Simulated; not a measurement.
# AgCl(001) slab, 2 layers: a soft mode frozen in, part 3 of 3

Wanted: the energy along a soft mode of AgCl(001) slab, 2 layers and the structure at the end.

DFT LDA, scalar-relativistic, plane waves, PAW; PAW set soft_1.

So far. Step 5 (Energy along the mode, all amplitudes (two of the runs …): The lowest of the steps tried is at 0.32 Å, 6.33 meV/atom below the parent; the bottom of the well need not coincide with a step. Step 7 (The new phase in its own primitive cell): The largest force component left is 0.066 meV/Å, within the tolerances set.

**8. Modes of the new phase, k-mesh 6×4×1**

A relaxed structure may still be a saddle point, so its zone-centre modes are computed. The response to a homogeneous field gives the Born charges and the dielectric tensor.

Contents of input.yaml:

```yaml
crystal:
  lattice:
    - [2.6836400213, 2.6836400213, 0.0]
    - [-5.0658259664, 5.0658259664, 0.0]
    - [0.0, 0.0, 31.138867113]
  atoms:
    - { symbol: Ag, position: [-0.1062152192, -0.0234688429, 0.2290846285] }
    - { symbol: Ag, position: [0.1062152192, 0.4765311571, 0.2290846285] }
    - { symbol: Ag, position: [0.6062152192, 0.2734688429, 0.2775169747] }
    - { symbol: Ag, position: [0.3937847808, 0.7734688429, 0.2775169747] }
    - { symbol: Cl, position: [0.3606773933, 0.1886232791, 0.1991780483] }
    - { symbol: Cl, position: [0.6393226067, 0.6886232791, 0.1991780483] }
    - { symbol: Cl, position: [-0.1393226067, 0.5613767209, 0.3074235549] }
    - { symbol: Cl, position: [0.1393226067, 0.0613767209, 0.3074235549] }
  periodic: [true, true, false]
kpoints:
  mp_grid: { grid: [6, 4, 1] }
hamiltonian:
  xc: lda
  pseudopotentials: { kind: paw, paw: { folder: soft_1 }, xc_functional: pbe }
scf:
  occupations: { method: fixed }
output:
  eigenvalues: true
phonons:
  method: dfpt
  dielectric: true
```

The run is started by

```
> dft run input.yaml --threads 8 --pin off --max-ram 16384MiB --backend cpu --events-out ev --progress --plain --runs-dir out
```

Numbers of over 12 decimals in the logs are rounded to 6 here.

What it wrote:

```text
Warning: phonons.dielectric: true without phonons.rigid_motions: the static dielectric tensor ε⁰ will be withheld (ε∞, Z* and the rows of modes are given); for a crystal or a slab, whose only rigid motions are the translations, set phonons.rigid_motions: translations
[...]
Crystal: 8 atoms, lattice volume = 846.657 Å³
Basis set: ecut = 420 eV, 16599 PW (Γ), exchange–correlation on 54×96×432 points (8 copies of the dense FFT grid, shifted against one another)
Bands: 63, of which v1, the nominal top of the filled ones, is band 52 counted from 1 (51 counted from 0)
Symmetry: 4 space group operations
k-points: 14 of 24 (irreducible under 1 space group operation, time reversal used)
[...]
SCF iter   1: F=—  HF=-34012.760488 eV  |F-HF|=—  |Δ(HF+E_count)|=         —  Δρ=1.84e-2  dr2=4.54e0  ethr=3.10e-3  ⟨swp⟩=8.6  Hψ=4233  notcnv=0  defer=124
[...]
SCF iter  11: F=-34011.476306 eV  HF=-34011.476306 eV  |F-HF|=2.47e-10  |Δ(HF+E_count)|=  6.55e-11  Δρ=2.63e-8  dr2=6.66e-12  ethr=1.00e-12  ⟨swp⟩=38.1  Hψ=10582  notcnv=0
SCF 1 converged in 11 iterations: F = -34011.476306 eV  dr2 = 6.66e-12
[...]
NSCF: frozen V_eff on 12 k-points
[...]
DFPT response loops at Γ: preconditioner auto → none (the input reference at scf.mixing.eps_inf says where Resta's filter doesn't serve); β = 0.50; Broyden in place of MSR1
── the response to a field inside a basis, on 6×4×1 k-points: an SCF that follows is theirs, and a resumed run solves both again ──
Bands: 53, of which v1, the nominal top of the filled ones, is band 52 counted from 1 (51 counted from 0)
k-points: 6 of 24 (irreducible under 2 space group operations, time reversal used)
[...]
Eigensolver: Dense (6 Hₖ)
SCF iter   1: F=—  HF=-34011.243043 eV  |F-HF|=—  |Δ(HF+E_count)|=         —  Δρ=4.82e-4  dr2=7.02e-4  ethr=1.00e-1
[...]
SCF iter   5: F=-34011.242775 eV  HF=-34011.242775 eV  |F-HF|=1.97e-8  |Δ(HF+E_count)|=   1.58e-7  Δρ=2.66e-6  dr2=7.03e-8  ethr=1.15e-9
SCF 1 converged in 5 iterations: F = -34011.242775 eV  dr2 = 7.03e-8
[...]
SCF converged after 11 iterations
Free energy (F): -34011.476306 eV
[...]
Internal energy: -34011.476306 eV  (E = F + TS)
E sigma→0 (E₀):  -34011.476306 eV
Fermi energy:    -6.646181 eV
[...]
--- Band table (eV; the first three rows and the last of 14) ---
  k-point 0: bands = [... 48 lower, -7.2460, -6.9910, -6.9744, -6.6462, -4.9781, -3.0655, -2.9514, -2.7058, ... 7 higher]
  k-point 1: bands = [... 48 lower, -7.3380, -7.1911, -6.9868, -6.7554, -4.6657, -3.5462, -2.4802, -1.9897, ... 7 higher]
  k-point 2: bands = [... 48 lower, -7.3937, -7.3937, -6.8851, -6.8851, -4.0869, -4.0869, -1.5645, -1.5645, ... 7 higher]
  k-point 13: bands = [... 48 lower, -7.4314, -7.4314, -6.8198, -6.8198, -2.7994, -2.7994, -2.6055, -2.6055, ... 7 higher]
  ° read free of the cell's end (the report's vacuum.weakly_bound_levels)
[...]
ASR residual: 3.611e-5 → 0.000e0 eV/Å²; symmetrization residual: 1.204e-5 eV/Å²
[...]
ASR residual per site (eV/Å²): 3.60e-5 3.60e-5 3.61e-5 3.61e-5 1.11e-5 1.11e-5 1.08e-5 1.08e-5
  Γ frequencies (cm⁻¹): 0.00 0.00 0.00 24.30 37.34 51.54 71.59 76.19 76.82 78.49 82.27 90.88 129.83 133.75 139.74 141.41 168.62 186.56 196.96 204.11 209.64 214.36 241.52 245.65
  ε∞ (high-frequency dielectric tensor):
        1.854274    -0.014349    -0.002924
       -0.014349     1.854274     0.002924
       -0.002924     0.002924     1.148844
  α∞ (the layer's polarisability for a field applied outside it; Å, Gaussian; ε∞ is over the cell's 31.139 Å):
        2.116850    -0.035557    -0.007245
       -0.035557     2.116850     0.007245
       -0.007245     0.007245     0.368829
  ε⁰ (static dielectric tensor): not given — the deck does not say what the cell's rigid motions are, and on a molecule in a box or a wire the rigid rotations would enter the sum over the modes at Γ. For a crystal or a slab, whose only rigid motions are the translations, set phonons.rigid_motions: translations.
  Born effective charges Z* (e; rows j = field, columns β = displacement):
    site 0:
         1.11217    0.02620    0.11527
        -0.05848    1.37425    0.15395
         0.00678    0.02514    0.20778
    site 1:
         1.37425   -0.05848   -0.15395
         0.02620    1.11217   -0.11527
        -0.02514   -0.00678    0.20778
    site 2:
         1.11217    0.02620    0.11527
        -0.05848    1.37425    0.15395
         0.00678    0.02514    0.20778
    site 3:
         1.37425   -0.05848   -0.15395
         0.02620    1.11217   -0.11527
        -0.02514   -0.00678    0.20778
    site 4:
        -1.29642   -0.06111   -0.07738
         0.09339   -1.19000   -0.11607
         0.01256   -0.00580   -0.20778
    site 5:
        -1.19000    0.09339    0.11607
        -0.06111   -1.29642    0.07738
         0.00580   -0.01256   -0.20778
    site 6:
        -1.19000    0.09339    0.11607
        -0.06111   -1.29642    0.07738
         0.00580   -0.01256   -0.20778
    site 7:
        -1.29642   -0.06111   -0.07738
         0.09339   -1.19000   -0.11607
         0.01256   -0.00580   -0.20778
  Z* charge neutrality: 8.949e-3 e pre-enforcement
  solved inside a basis spanned on kpoints, on 6×4×1 k-points, its susceptibility summed on 10×6×1: ε∞ is read to err by 3.9e-3, Z* by 2.4e-2 e (field_mesh: kpoints solves on kpoints); Z* is corrected for what the basis lacks
  optical modes at Γ without the LO–TO term, one row a degenerate level:
      ω (cm⁻¹)  modes    IR ((D/Å)²/amu)
         24.30      1             0.0000
         37.34      1             0.2794
         51.54      1             0.0000
         71.59      1             0.2672
         76.19      1             0.0136
         76.82      1             0.0000
         78.49      1             0.0000
         82.27      1             0.0000
         90.88      1             0.0000
        129.83      1             1.7149
        133.75      1             0.0000
        139.74      1             3.5988
        141.41      1             0.0000
        168.62      1             0.3198
        186.56      1             1.0865
        196.96      1             0.0000
        204.11      1             0.0000
        209.64      1             0.0000
        214.36      1             3.3874
        241.52      1             0.0000
        245.65      1             0.3365
```

Elapsed: 6.1 min, on 8 threads of Arm Neoverse V1, shared host; peak memory 8.1 GiB; 43 min of CPU time.

Numbers from this step:

```yaml
sum_rule_residual_before_enforcement: 3.61e-5 eV/Å²
miss_of_the_charge_sum_rule: 0.008949 e
estimated_error_of_the_dielectric_tensor: 0.003850
estimated_error_of_the_born_charges: 0.02405 e
point_group: 2/m
highest_optical_mode_at_the_zone_centre_no_lo_to_term: 245.7 cm⁻¹
lowest_optical_zone_centre_mode: 24.3 cm⁻¹
largest_born_charge_third_of_the_trace: 0.8981 e
```

Without the LO-TO term. Patterns of degenerate modes are one choice out of their space. The modes at Γ (shares of kinetic energy by element, %):

| mode | frequency (cm⁻¹) | symmetry | Ag % | Cl % |
| --- | --- | --- | --- | --- |
| 1 | 0.0 | acoustic | 75 | 25 |
| 2 | 0.0 | acoustic | 75 | 25 |
| 3 | 0.0 | acoustic | 75 | 25 |
| 4 | 24.3 | Bg | 96 | 4 |
| 5 | 37.3 | Au | 90 | 10 |
| 6 | 51.5 | Ag | 76 | 24 |
| 7 | 71.6 | Bu | 77 | 23 |
| 8 | 76.2 | Au | 62 | 38 |
| 9 | 76.8 | Bg | 57 | 43 |
| 10 | 78.5 | Ag | 80 | 20 |
| 11 | 82.3 | Bg | 69 | 31 |
| 12 | 90.9 | Ag | 96 | 4 |
| 13 | 129.8 | Bu | 16 | 84 |
| 14 | 133.8 | Bg | 41 | 59 |
| 15 | 139.7 | Au | 28 | 72 |
| 16 | 141.4 | Ag | 11 | 89 |
| 17 | 168.6 | Bu | 19 | 81 |
| 18 | 186.6 | Au | 37 | 63 |
| 19 | 197.0 | Ag | 2 | 98 |
| 20 | 204.1 | Ag | 36 | 64 |
| 21 | 209.6 | Bg | 10 | 90 |
| 22 | 214.4 | Bu | 37 | 63 |
| 23 | 241.5 | Bg | 27 | 73 |
| 24 | 245.7 | Au | 9 | 91 |

Displacements in mode 4 (24.3 cm⁻¹), the largest set to 1:
```
Ag1 -0.38  0.30 -1.00
Ag2  0.30 -0.38  1.00
Ag3  0.38 -0.30  1.00
Ag4 -0.30  0.38 -1.00
Cl5 -0.13  0.27 -0.22
Cl6  0.27 -0.13  0.22
Cl7 -0.27  0.13 -0.22
Cl8  0.13 -0.27  0.22
```

Displacements in mode 12 (90.9 cm⁻¹), the largest set to 1:
```
Ag1 -0.57  0.17 -1.00
Ag2 -0.17  0.57 -1.00
Ag3  0.57 -0.17  1.00
Ag4  0.17 -0.57  1.00
Cl5 -0.20  0.36  0.05
Cl6 -0.36  0.20  0.05
Cl7  0.36 -0.20 -0.05
Cl8  0.20 -0.36 -0.05
```

High-frequency dielectric tensor, averaged over the cell of height 31.1 Å or as lengthened by the program, vacuum included. Tensor:

|  | x | y | z |
| --- | --- | --- | --- |
| x | 1.854 | -0.014 | -0.003 |
| y | -0.014 | 1.854 | 0.003 |
| z | -0.003 | 0.003 | 1.149 |

Born charge (rows field, columns displacement) (e), principal values of the symmetric part by kind of site:

| atom | atoms with these values | low | middle | high | mean |
| --- | --- | --- | --- | --- | --- |
| Ag1 | 4 | 0.20 | 1.12 | 1.38 | 0.90 |
| Cl5 | 4 | -1.30 | -1.19 | -0.20 | -0.90 |

In full for Ag1:

```
 1.11  0.03  0.12
-0.06  1.37  0.15
 0.01  0.03  0.21
```

Transverse modes. Lines of the infrared spectrum (strongest = 100):

| position (cm⁻¹) | relative intensity |
| --- | --- |
| 24 | 0.0 |
| 37 | 7.8 |
| 52 | 0.0 |
| 72 | 7.4 |
| 76 | 0.4 |
| 77 | 0.0 |
| 78 | 0.0 |
| 82 | 0.0 |
| 91 | 0.0 |
| 130 | 48 |
| 134 | 0.0 |
| 140 | 100 |
| 141 | 0.0 |
| 169 | 8.9 |
| 187 | 30 |
| 197 | 0.0 |
| 204 | 0.0 |
| 210 | 0.0 |
| 214 | 94 |
| 242 | 0.0 |
| 246 | 9.4 |

Before it was imposed, the acoustic sum rule was missed by 3.6e-5 eV/Å² and the charge sum rule by 0.0089 e. Small misses are needed for a sound result but don't prove that mesh and cutoff are converged. The lowest optical mode is real, 24.3 cm⁻¹.

**9. The phases reached**

The phases reached along the modes that were followed are set side by side.

Energies are those of the first relaxation, on the mesh of the frozen mode; space group, volume and gap are those of the last relaxation. Phases, by row:

| mode frozen in | space group | energy from parent (meV/atom) | volume (Å³/atom) | gap on mesh (eV) | lowest zone-centre optical mode (cm⁻¹) | largest shift (Å) |
| --- | --- | --- | --- | --- | --- | --- |
| parent | P4/nmm | 0 | 95.49 | 1.384 | – | – |
| q = (0, -0.5, 0), 73i cm⁻¹ | P2_1/c | -36.77 | 105.8 | 1.668 | 24.3 | 0.704 |
| q = (0, -0.5, 0), 73i cm⁻¹ | Pma2 | -4.89 | 96.63 | 1.532 | -78.3 | 0.348 |
| q = (0, -0.5, 0), 73i cm⁻¹ | P2_1/c | -36.77 | 105.8 | 1.668 | 24.3 | 0.704 |

**10. Summary of results**

```
unstable mode of the parent                                                      : q = (0, -0.5, 0), 73i cm⁻¹
depth at the lowest point sampled                                                : 6.33 meV/atom
largest atomic shift at that point                                               : 0.32 Å
space group reached (within 0.01 Å)                                              : P2_1/c
energy gained over the parent (first relaxation, on the mesh of the frozen mode) : 36.8 meV/atom
area per atom, phase reached                                                     : 3.40 Å²
gap on the k-mesh, phase reached                                                 : 1.67 eV
lowest optical zone-centre mode, phase reached                                   : 24.3 cm⁻¹
highest optical mode at the zone centre (no LO-TO term), phase reached           : 246 cm⁻¹
```

**Reading.** Along this mode the structure falls into P2_1/c, 36.8 meV/atom below the parent. At the parent's cell the well is 6.332 meV/atom deep on the steps tried, with its lowest point at a shift of 0.32 Å. Relaxing atoms and cell changes the gain by +30.44 meV/atom against the lowest step (energies at zero smearing). Most of the total comes from this relaxation. The new phase has no imaginary mode at the zone centre of its cell; other wavevectors were not checked. Of the 3 patterns followed to their end from this parent, this one reaches the lowest energy. Each path keeps the symmetry of its pattern, so a lower phase may lie along a pattern not tried. In a sheet or slab the interpolated bending branch near Γ is rough, since the rotational sum rule isn't imposed. The interpolation holds no dipole term, so the longitudinal optical branches lack the steep rise from Γ that a polar sheet shows. Dielectric tensors refer to the cell with its vacuum. The PAW files were made for PBE and serve the other functionals too. The starting cell was built on a prototype and not taken from a measurement.

[Logs are printed without paths, hosts, clocks, repeated set-up lines and the standing remarks that a program may print on its own settings, such as how far it seeks lower states.]

[Hosts, paths, dates, database ids (printed as entryN), source tags and the programs' standing remarks are cut or masked in the printed files.]
